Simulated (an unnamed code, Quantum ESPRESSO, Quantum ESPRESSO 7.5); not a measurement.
# H-GaN-H chair, 1 layer: response to a perpendicular field

Wanted: polarisability and gap of H-GaN-H chair, 1 layer against a perpendicular field.

Program: Quantum ESPRESSO 7.5. Level of theory: plane-wave DFT, PBE, GBRV ultrasoft pseudopotentials (geometry and cross-check by the unnamed code with PAW datasets; geometry under PBE). Results are calculated unless marked as measured.

### Step 1. Set-up

The cell holds 4 atoms: 2 H, 1 N and 1 Ga. Its edges and angles: a = 3.184 Å, b = 3.184 Å, c = 20.193 Å, α = 90.0°, β = 90.0°, γ = 120.0°. Vacuum lies along c.

This sheet is a model structure: its symmetry is held, and its stability is not tested here.

### Step 2. Relaxation with the unnamed code

A relaxation in the unnamed code fixes the structure of this slab for the runs on it.

Contents of input.yaml:

```yaml
crystal:
  lattice:
    - [3.1845, 0.0, 0.0]
    - [-1.59225, 2.7578578984, 0.0]
    - [0.0, 0.0, 20.1933333333]
  atoms:
    - { symbol: H, position: [0.6666666667, 0.3333333333, 0.4209310003] }
    - { symbol: "N", position: [0.6666666667, 0.3333333333, 0.4714427204] }
    - { symbol: Ga, position: [0.3333333333, 0.6666666667, 0.5033014196] }
    - { symbol: H, position: [0.3333333333, 0.6666666667, 0.5790689997] }
kpoints:
  mp_grid: { grid: [12, 12, 1] }
hamiltonian:
  xc: pbe
scf:
  occupations: { method: fermi_dirac, width: 0.05 }
  convergence: { dr2_threshold: 1.0e-08 }
efield:
  axis: 3
  dipole_correction: true
  ramp_position: 0.97
  ramp_width: 0.04
relax:
  f_tol: 0.01
  cell: { fix: [c, alpha, beta] }
output:
  write_potential: true
  write_density: true
  volumetric_format: npy
```

Command:

```console
> dft run input.yaml --threads 4 --pin off --max-ram 8192MiB --backend cpu --events-out ev --progress --plain --runs-dir out
```

Numbers of over 12 decimals in the logs are rounded to 6 here.

Log:

```text
Warning: relax.cell: scf.convergence.dr2_threshold = 1e-8 eV is looser than the 4e-10 eV advised for a relaxation that steers and ends on the stress (1e-10 eV for each atom of the cell: 4). What an SCF threshold leaves in a stress goes as its square root, and in the free energy as the threshold itself, and one threshold admits the most on a small cell: [figures from the program's tests cut] Set scf.convergence.dr2_threshold to 4e-10 eV or tighter. The threshold is an SCF's pass mark: one that does not reach it within its budget of iterations ends unconverged, or closes short of it on a stop that the run arms, and scf.convergence.dr2_threshold's page says what that costs each kind of run
Engine: dft, aarch64-unknown-linux-gnu
Pseudopotentials: kind: paw
Pseudopotential: H, paw, valence charge 1, recommended cutoff 420 eV (normal), H.paw
Pseudopotential: N, paw, valence charge 5, recommended cutoff 420 eV (normal), N.paw
Pseudopotential: Ga, paw, valence charge 13, recommended cutoff 420 eV (normal), Ga.paw
Functional definition: PBE
  parameter kappa = 0.804
  parameter beta = 0.066725
  exchange = pbe_x(kappa = kappa, mu = beta*pi^2/3)
  correlation = pbe_c(beta = beta)
Crystal: 4 atoms, lattice volume = 177.346 Å³
Basis set: ecut = 420 eV, 3487 PW (Γ), exchange–correlation on 48×48×270 points (8 copies of the dense FFT grid, shifted against one another)
Bands: 14, of which v1, the nominal top of the filled ones, is band 10 counted from 1 (9 counted from 0)
Symmetry: 6 space group operations
Space group: P3m1 (ITA 156), of the structure as read, at distance tolerance 5.6e-5 Å
k-points: 19 of 144 (time reversal used)
Non-local potential: H, projectors of the file, l = 0: 2, l = 1: 1
Non-local potential: N, projectors of the file, l = 0: 2, l = 1: 2, l = 2: 1
Non-local potential: Ga, projectors of the file, l = 0: 2, l = 1: 2, l = 2: 3, l = 3: 1
PAW form: soft (Blöchl's): semilocal exchange-correlation on the pseudo side does not see the compensation charge
PAW one-centre angular grid: H, 110 points (default); XC on 64 Gauss nodes
PAW one-centre angular grid: N, 110 points (default); XC on 64 Gauss nodes
PAW one-centre angular grid: Ga, 590 points (default); XC on 64 Gauss nodes
Initial density: superposition of atomic densities (neutral atoms: chi_scale 0, normalization atom), corrected by the library's trained network
Initial wavefunctions: pseudopotential atomic-orbital guess
Functional: x = pbe(κ = 0.804, μ = 0.219515), c = pbe(β = 0.066725)
SCF iter   1: F=—  HF=-4199.554108 eV  |F-HF|=—  |Δ(HF+E_count)|=         —  Δρ=1.58e-3  dr2=6.36e-3  ethr=1.77e-3  p=-0.153 e·Å  D=-1.56e-1 V/Å  ΔV_dip=3.15 eV  dr2_dipole=1.43e-3  V_vac-E_F(+/−)=6.19/3.04 eV  ⟨swp⟩=6.9  Hψ=1727  notcnv=0
efield: sawtooth ramp at fractional position 0.9700 (set: `efield.ramp_position`, or a place that a band, a saddle search or an elastic batch's reference lends), width 0.0400; the density the first Hamiltonian is built on has a dipole p = -0.153 e·Å; the dipole correction subtracts the counter field D = -1.56e-1 V/Å, which shifts the + side's vacuum level by +3.15 eV against the − side's; the planar-averaged density in the ramp window peaks in size at 9.4e-6 e/Å³
preconditioner: auto → none  [insulator: Δε(μ)=3.082 eV  Ē_g=15.615 eV  σ=0.050 eV  W_gap=1.00  n_scr=12 (ndim 8)  ℏωp=12.5 eV  f_vac=0.737  D(μ)=0.00/eV (n_scr^D=0)  ε∞_Penn≈1.6]
SCF iter   2: F=—  HF=-4199.555137 eV  |F-HF|=—  |Δ(HF+E_count)|=   1.03e-3  Δρ=9.76e-4  dr2=2.66e-3  ethr=3.18e-5  p=-0.179 e·Å  D=-1.83e-1 V/Å  ΔV_dip=3.69 eV  dr2_dipole=1.25e-5  V_vac-E_F(+/−)=6.45/2.75 eV  ⟨swp⟩=2.1  Hψ=587  notcnv=0
SCF iter   3: F=—  HF=-4199.555364 eV  |F-HF|=—  |Δ(HF+E_count)|=   2.27e-4  Δρ=4.00e-4  dr2=1.03e-3  ethr=1.33e-5  p=-0.177 e·Å  D=-1.80e-1 V/Å  ΔV_dip=3.64 eV  dr2_dipole=3.36e-4  V_vac-E_F(+/−)=6.33/2.70 eV  ⟨swp⟩=2.3  Hψ=461  notcnv=0
SCF iter   4: F=—  HF=-4199.555180 eV  |F-HF|=—  |Δ(HF+E_count)|=   1.83e-4  Δρ=9.03e-5  dr2=1.24e-5  ethr=5.17e-6  p=-0.187 e·Å  D=-1.91e-1 V/Å  ΔV_dip=3.85 eV  dr2_dipole=2.50e-7  V_vac-E_F(+/−)=6.45/2.59 eV  ⟨swp⟩=2.1  Hψ=406  notcnv=0
SCF iter   5: F=—  HF=-4199.555188 eV  |F-HF|=—  |Δ(HF+E_count)|=   8.12e-6  Δρ=3.59e-5  dr2=1.31e-6  ethr=6.18e-8  p=-0.188 e·Å  D=-1.91e-1 V/Å  ΔV_dip=3.87 eV  dr2_dipole=1.08e-9  V_vac-E_F(+/−)=6.46/2.59 eV  ⟨swp⟩=2.0  Hψ=490  notcnv=0
SCF iter   6: F=—  HF=-4199.555182 eV  |F-HF|=—  |Δ(HF+E_count)|=   6.01e-6  Δρ=9.56e-6  dr2=1.11e-7  ethr=6.53e-9  p=-0.188 e·Å  D=-1.92e-1 V/Å  ΔV_dip=3.87 eV  dr2_dipole=4.29e-9  V_vac-E_F(+/−)=6.46/2.59 eV  ⟨swp⟩=2.1  Hψ=451  notcnv=0
SCF iter   7: F=—  HF=-4199.555183 eV  |F-HF|=—  |Δ(HF+E_count)|=   2.25e-7  Δρ=3.36e-6  dr2=1.03e-8  ethr=5.53e-10  p=-0.188 e·Å  D=-1.92e-1 V/Å  ΔV_dip=3.87 eV  dr2_dipole=2.59e-11  V_vac-E_F(+/−)=6.46/2.59 eV  ⟨swp⟩=2.0  Hψ=437  notcnv=0
SCF iter   8: F=-4199.555183 eV  HF=-4199.555183 eV  |F-HF|=2.95e-9  |Δ(HF+E_count)|=   1.78e-8  Δρ=1.48e-6  dr2=3.94e-9  ethr=5.00e-11  p=-0.188 e·Å  D=-1.92e-1 V/Å  ΔV_dip=3.87 eV  dr2_dipole=1.15e-10  V_vac-E_F(+/−)=6.46/2.59 eV  ⟨swp⟩=8.9  Hψ=1653  notcnv=0
SCF 1 converged in 8 iterations: F = -4199.555183 eV  dr2 = 3.94e-9
  greatest PAW one-centre occupation: 0.995 electrons in one spin orbital (limit 2), on the Ga atom at site 2 (counted from 0), in its partial waves of l = 2
relax step   1: F+E_penalty+E_count = -4199.55518262 eV  Δ(F+E_penalty+E_count) = +0.000e0 eV  max|allowed force component| = 9.740e-1 eV/Å  Δτ_max = 0.0000 Å  P = +1.431 GPa  Ω = 177.346 Å³  fix = [c, alpha, beta]  reactions: c +1.539 GPa  (8 SCF iters, accepted)
Crystal: 4 atoms, lattice volume = 177.403 Å³
Initial density: handed on by an earlier stage of this run
Initial wavefunctions: those handed on with the density
iter 1 solved again at ethr=2.97e-4 eV; its pass at ethr=3.10e-3 eV (dr2=5.94e-2 eV) is discarded
SCF iter   1: F=—  HF=-4199.631385 eV  |F-HF|=—  |Δ(HF+E_count)|=         —  Δρ=5.14e-3  dr2=5.91e-2  ethr=2.97e-4  p=-0.188 e·Å  D=-1.92e-1 V/Å  ΔV_dip=3.87 eV  dr2_dipole=6.74e-3  V_vac-E_F(+/−)=6.36/2.49 eV  ⟨swp⟩=1.1  Hψ=1862  notcnv=0
[...]
SCF iter   7: F=-4199.622015 eV  HF=-4199.622015 eV  |F-HF|=7.27e-10  |Δ(HF+E_count)|=   3.58e-8  Δρ=1.78e-6  dr2=3.16e-9  ethr=5.00e-11  p=-0.163 e·Å  D=-1.64e-1 V/Å  ΔV_dip=3.31 eV  dr2_dipole=9.63e-12  V_vac-E_F(+/−)=5.93/2.62 eV  ⟨swp⟩=8.3  Hψ=1603  notcnv=0
SCF 3 converged in 7 iterations: F = -4199.622015 eV  dr2 = 3.16e-9
relax step   3: F+E_penalty+E_count = -4199.62201526 eV  Δ(F+E_penalty+E_count) = -6.486e-3 eV  max|allowed force component| = 2.587e-2 eV/Å  Δτ_max = 0.0017 Å  P = +0.144 GPa  Ω = 180.284 Å³  energy of the carried Pulay correction = -1.658e-3 eV  fix = [c, alpha, beta]  reactions: c +0.011 GPa  (7 SCF iters, accepted)
[...]
relax step   4: F+E_penalty+E_count = -4199.62214840 eV  Δ(F+E_penalty+E_count) = -1.331e-4 eV  max|allowed force component| = 4.532e-3 eV/Å  Δτ_max = 0.0016 Å  P = +0.007 GPa  Ω = 181.604 Å³  energy of the carried Pulay correction = -2.394e-3 eV  fix = [c, alpha, beta]  reactions: c +0.003 GPa  (6 SCF iters, accepted)
Initial wavefunctions: pseudopotential atomic-orbital guess (no wavefunctions were taken with the density)
iter 1 solved again at ethr=7.87e-8 eV; its pass at ethr=3.10e-3 eV (dr2=1.57e-5 eV) is discarded
SCF iter   1: F=—  HF=-4199.620928 eV  |F-HF|=—  |Δ(HF+E_count)|=         —  Δρ=1.93e-4  dr2=2.52e-6  ethr=7.87e-8  p=-0.164 e·Å  D=-1.63e-1 V/Å  ΔV_dip=3.30 eV  dr2_dipole=1.06e-8  V_vac-E_F(+/−)=5.96/2.66 eV  ⟨swp⟩=3.6  Hψ=2487  notcnv=0
efield: sawtooth ramp at fractional position 0.9700 (set: `efield.ramp_position`, or a place that a band, a saddle search or an elastic batch's reference lends), width 0.0400; the density the first Hamiltonian is built on has a dipole p = -0.164 e·Å; the dipole correction subtracts the counter field D = -1.63e-1 V/Å, which shifts the + side's vacuum level by +3.30 eV against the − side's; the planar-averaged density in the ramp window peaks in size at 6.6e-6 e/Å³
preconditioner: auto → none  [insulator: Δε(μ)=2.956 eV  Ē_g=15.269 eV  σ=0.050 eV  W_gap=1.00  n_scr=12 (ndim 8)  ℏωp=12.3 eV  f_vac=0.736  D(μ)=0.00/eV (n_scr^D=0)  ε∞_Penn≈1.7]
SCF iter   2: F=—  HF=-4199.623496 eV  |F-HF|=—  |Δ(HF+E_count)|=   2.57e-3  Δρ=9.66e-5  dr2=8.50e-7  ethr=1.26e-8  p=-0.164 e·Å  D=-1.63e-1 V/Å  ΔV_dip=3.29 eV  dr2_dipole=2.29e-8  V_vac-E_F(+/−)=5.95/2.65 eV  ⟨swp⟩=2.4  Hψ=535  notcnv=0
SCF iter   3: F=—  HF=-4199.624677 eV  |F-HF|=—  |Δ(HF+E_count)|=   1.18e-3  Δρ=3.22e-5  dr2=6.01e-7  ethr=4.25e-9  p=-0.164 e·Å  D=-1.63e-1 V/Å  ΔV_dip=3.30 eV  dr2_dipole=7.17e-8  V_vac-E_F(+/−)=5.95/2.65 eV  ⟨swp⟩=2.7  Hψ=531  notcnv=0
SCF iter   4: F=—  HF=-4199.624905 eV  |F-HF|=—  |Δ(HF+E_count)|=   2.28e-4  Δρ=6.21e-6  dr2=2.98e-8  ethr=3.00e-9  p=-0.164 e·Å  D=-1.63e-1 V/Å  ΔV_dip=3.29 eV  dr2_dipole=4.26e-9  V_vac-E_F(+/−)=5.94/2.65 eV  ⟨swp⟩=2.7  Hψ=479  notcnv=0
iter 5 met the thresholds in force, and the SCF goes on: an eigenvalue changes by 13.00 meV, over its tolerance of 3.16 meV (output.eigenvalues, Limitations)
SCF iter   5: F=-4199.624925 eV  HF=-4199.624923 eV  |F-HF|=1.62e-6  |Δ(HF+E_count)|=   1.82e-5  Δρ=1.47e-6  dr2=1.21e-9  ethr=5.00e-11  p=-0.164 e·Å  D=-1.63e-1 V/Å  ΔV_dip=3.30 eV  dr2_dipole=2.41e-11  V_vac-E_F(+/−)=5.94/2.65 eV  ⟨swp⟩=13.7  Hψ=2104  notcnv=0
iter 6 met the thresholds in force, and the SCF goes on: an eigenvalue changes by 3.51 meV, over its tolerance of 3.16 meV (output.eigenvalues, Limitations)
SCF iter   6: F=-4199.624925 eV  HF=-4199.624924 eV  |F-HF|=3.14e-7  |Δ(HF+E_count)|=   1.31e-6  Δρ=4.69e-7  dr2=1.42e-10  ethr=6.05e-12  p=-0.164 e·Å  D=-1.63e-1 V/Å  ΔV_dip=3.30 eV  dr2_dipole=4.12e-12  V_vac-E_F(+/−)=5.94/2.65 eV  ⟨swp⟩=7.1  Hψ=1822  notcnv=0
Mixer restart at iter 6: flushing history
SCF iter   7: F=-4199.624925 eV  HF=-4199.624925 eV  |F-HF|=1.69e-10  |Δ(HF+E_count)|=   3.14e-7  Δρ=2.15e-7  dr2=1.33e-10  ethr=1.00e-12  p=-0.164 e·Å  D=-1.63e-1 V/Å  ΔV_dip=3.30 eV  dr2_dipole=1.72e-11  V_vac-E_F(+/−)=5.94/2.65 eV  ⟨swp⟩=6.2  Hψ=1691  notcnv=0
SCF 5 converged in 7 iterations: F = -4199.624925 eV  dr2 = 1.33e-10
relax step   5: F+E_penalty+E_count = -4199.62492451 eV  Δ(F+E_penalty+E_count) = -2.776e-3 eV  max|allowed force component| = 3.869e-3 eV/Å  Δτ_max = 0.0000 Å  P = +0.026 GPa  Ω = 181.604 Å³  fix = [c, alpha, beta]  reactions: c +0.005 GPa  stress off target by 3.65e-2 GPa on what of the cell is left free  SCF on the basis re-selected at this cell (its energy is not comparable with the rows above)  (7 SCF iters)
basis re-selected at this cell: Δ(F+E_penalty+E_count) = -2.776e-3 eV, ΔP = +0.019 GPa vs the last step (what re-selecting the basis moved, of the pressure what is left beyond the Pulay correction that the steps carried, after the strain that the cell walked since its last selection, with what the two solves' SCF thresholds leave and, on support functions, any second-order correction that the steps lacked; it is no m [...]
SCF converged after 7 iterations
an eigenvalue changed by more than its tolerance at an iteration that met the thresholds in force, so the SCF went on 2 times, its first undamped step at iteration 6: the last check found none over its tolerance
Free energy (F): -4199.624925 eV
Harris-Foulkes:  -4199.624925 eV  (|F-HF|=1.69e-10)
Internal energy: -4199.624925 eV  (E = F + TS)
E sigma→0 (E₀):  -4199.624925 eV
Fermi energy:    -2.222280 eV
Dipole field:    D = -0.163187 V/Å  (p = -0.163775 e·Å, saw-weighted, corrected)
Work function:   Φ+ = 5.9437 eV   Φ− = 2.6485 eV
Levels:          The Fermi level and band energies are counted from a zero that moves with the ramp; work functions are not
--- Per-component energies (eV) ---
  E_band       = -250.765937
  E_kinetic    = 273.378762
  E_local      = -12539.368270  (includes V_loc(G=0)·N_el)
  E_nonlocal   = 475.664393
  E_hartree    = 6065.439628
  E_xc         = -146.052488
  E_vxc        = -156.163901  (∫ρ·V_xc dr)
  E_paw        = -2119.589373  (= ΣΔE_a)
  E_vpaw       = -435.549129  (= ΣTr[D̂ρ^β])
  E_aug_tail   = -0.002462  (compensation charges beyond the density's cutoff)
  E_efield     = 0.013363  (sawtooth field / dipole correction)
  E_vefield    = 0.395489  (∫n·V_field dr)
  E_ewald      = 3790.891522
  E_smearing   = -0.000000  (= −TS)
  E_closure    = -0.000000  (closes the sum)
  Σ components = -4199.624925   (vs F -4199.624925, Δ=0.00e0)
--- Forces (eV/Å), atoms counted from 1 ---
  atom   1  H      0.00000000    -0.00000000    -0.00388015
  atom   2  N      0.00000000    -0.00000000     0.00133796
  atom   3  Ga     0.00000000    -0.00000000     0.00319135
  atom   4  H     -0.00000000     0.00000000    -0.00069446
  max |Σ_I F_I| component: 4.53e-5 eV/Å
--- Stress (GPa, compression-positive) ---
        0.036470       0.000000       0.000000
        0.000000       0.036470       0.000000
        0.000000       0.000000       0.004723
  P = ⅓ Tr σ = 0.0259 GPa (0.259 kbar)
--- Band table (eV; the first three rows and the last of 19) ---
  k-point 0: bands = [... 6 lower, -10.3389, -5.4271, -3.7393, -3.7393, -0.7570, 0.6455, 1.4031, 2.7441]
  k-point 1: bands = [... 6 lower, -10.2805, -5.4152, -4.1556, -3.8312, -0.5262, 0.8627, 1.5898, 2.8561]
  k-point 2: bands = [... 6 lower, -10.1144, -5.6010, -4.8215, -4.0721, -0.0552, 1.3768, 2.1057, 3.1728]
  k-point 18: bands = [... 6 lower, -8.7298, -8.2105, -6.9252, -4.2790, 2.8067, 3.6724, 4.8373, 4.9436]
--- Relaxed structure (4 steps of the walk, 4 accepted, 1 SCFs on fresh bases) ---
  F+E_penalty+E_count = -4199.62492451 eV   max|allowed force component| = 3.869e-3 eV/Å   (the final SCF, on the basis selected at the relaxed cell)
  cell:  # Å, volume = 181.6043 Å³
    - [3.222506, 2.813035857271209e-18, 0]
    - [-1.611253, 2.790772, 0]
    - [0, 0, 20.1933333333]
  atoms:
    - { symbol: H, position: [0.666667, 0.333333, 0.418685] }
    - { symbol: N, position: [0.666667, 0.333333, 0.469433] }
    - { symbol: Ga, position: [0.333333, 0.666667, 0.504952] }
    - { symbol: H, position: [0.333333, 0.666667, 0.581674] }
```

It took 8 s on 4 threads of Arm Neoverse V1, shared host; peak memory 0.44 GiB; 29 s of CPU time.

Relaxation path:

```csv
step,energy less that of the first step (eV),largest force component (eV/Å),pressure (GPa),volume (Å³)
1,0.0000,0.9740,1.43,177.35
2,-0.0603,0.1635,0.50,177.40
3,-0.0668,0.0259,0.14,180.28
4,-0.0670,0.0045,0.01,181.60
5*,-0.0697,0.0039,0.03,181.60
```

Relaxation steps marked * repeat the geometry before them on a plane-wave basis chosen anew for their cell, so energy and pressure can jump there.

Forces are held to the 6 operations that the run works with; a distortion that breaks them can't arise in this run.

```csv
cell as run,before,after,change
a (Å),3.184,3.223,+1.2 %
b (Å),3.184,3.223,+1.2 %
```

The atoms that moved most (Å, along periodic axes as changes of fractional coordinates times the final cell, across vacuum about the mean position):

```
atom     dx     dy      dz  length
  H4  0.000  0.000   0.053   0.053
  H1  0.000  0.000  -0.045   0.045
  N2  0.000  0.000  -0.041   0.041
 Ga3  0.000  0.000   0.033   0.033
```

The relaxed structure:

```xyz
4
Lattice="3.2225 0.0000 0.0000 -1.6113 2.7908 0.0000 0.0000 0.0000 20.1933" Properties=species:S:1:pos:R:3
H     1.6113    0.9303    8.4546
N     1.6113    0.9303    9.4794
Ga    0.0000    1.8605   10.1967
H     0.0000    1.8605   11.7459
```

This step gave:

| Quantity | Value |
| --- | --- |
| free energy | -4199.6249 eV |
| Fermi energy | -2.222 eV |
| gap by band count | 2.982 eV |
| symmetry operations | 6 |
| dipole along the normal | -0.1638 e·Å |
| vacuum level at the upper face over a Fermi level inside the gap | 5.944 eV |
| vacuum level at the lower face over a Fermi level inside the gap | 2.648 eV |

(Continued in part 2 of 6.)

[Logs are printed without paths, hosts, clocks, repeated set-up lines and the standing remarks that a program may print on its own settings, such as how far it seeks lower states.]

[Hosts, paths, dates, database ids (printed as entryN), source tags and the programs' standing remarks are cut or masked in the printed files.]

[Maps of the electrostatic potential energy from the unnamed code leave out the sawtooth potential of an applied field or a dipole correction, so their vacuum need not be flat; planar profiles and work functions include it.]
